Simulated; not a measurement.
```
! title: Work function of Zn(0001): what the settings cost and change
! method: plane-wave DFT, PBE, built-in PAW
! program: unnamed code
! settings of one run: metal Zn, face 0001, setting cutoff 200 eV
! cost: 13 runs, 6.5 min in all on 4 threads of Arm Neoverse N1, shared host (the runs of this entry)
! notes: The program’s warnings: cutoff below recommended, model core unresolved on the dense grid and vacuum density over bound. Against the finest mesh, 27 points along a, the coarser ones are off by -0.93 (3), +0.09 (6) and -0.06 (12) eV. The program marks the value as in doubt in “cutoff 200 eV”. The ladder’s slabs use the tabulated experimental lattice constant (two decimals; a low-temperature value for the alkali metals).
! work function, cutoff 200 eV: 4.430 eV
! work function, cutoff 420 eV: 4.140 eV
! work function, cutoff 600 eV: 4.140 eV
! work function, mesh 3x3: 3.198 eV
CELL_PARAMETERS angstrom
2.66000 0.00000 0.00000
1.33000 2.30363 0.00000
0.00000 0.00000 32.81088
ATOMIC_POSITIONS crystal
Zn 0.00000 0.00000 0.27430
Zn 0.66667 0.66667 0.34953
Zn 0.00000 0.00000 0.42477
Zn 0.66667 0.66667 0.50000
Zn 0.00000 0.00000 0.57523
Zn 0.66667 0.66667 0.65047
Zn 0.00000 0.00000 0.72570
```

[Logs are printed without paths, hosts, clocks, repeated set-up lines and the standing remarks that a program may print on its own settings, such as how far it seeks lower states.]

[Hosts, paths, dates, database ids (printed as entryN), source tags and the programs' standing remarks are cut or masked in the printed files.]

[Maps of the electrostatic potential energy from the program leave out the sawtooth potential of an applied field or a dipole correction, so their vacuum need not be flat; planar profiles and work functions include it.]
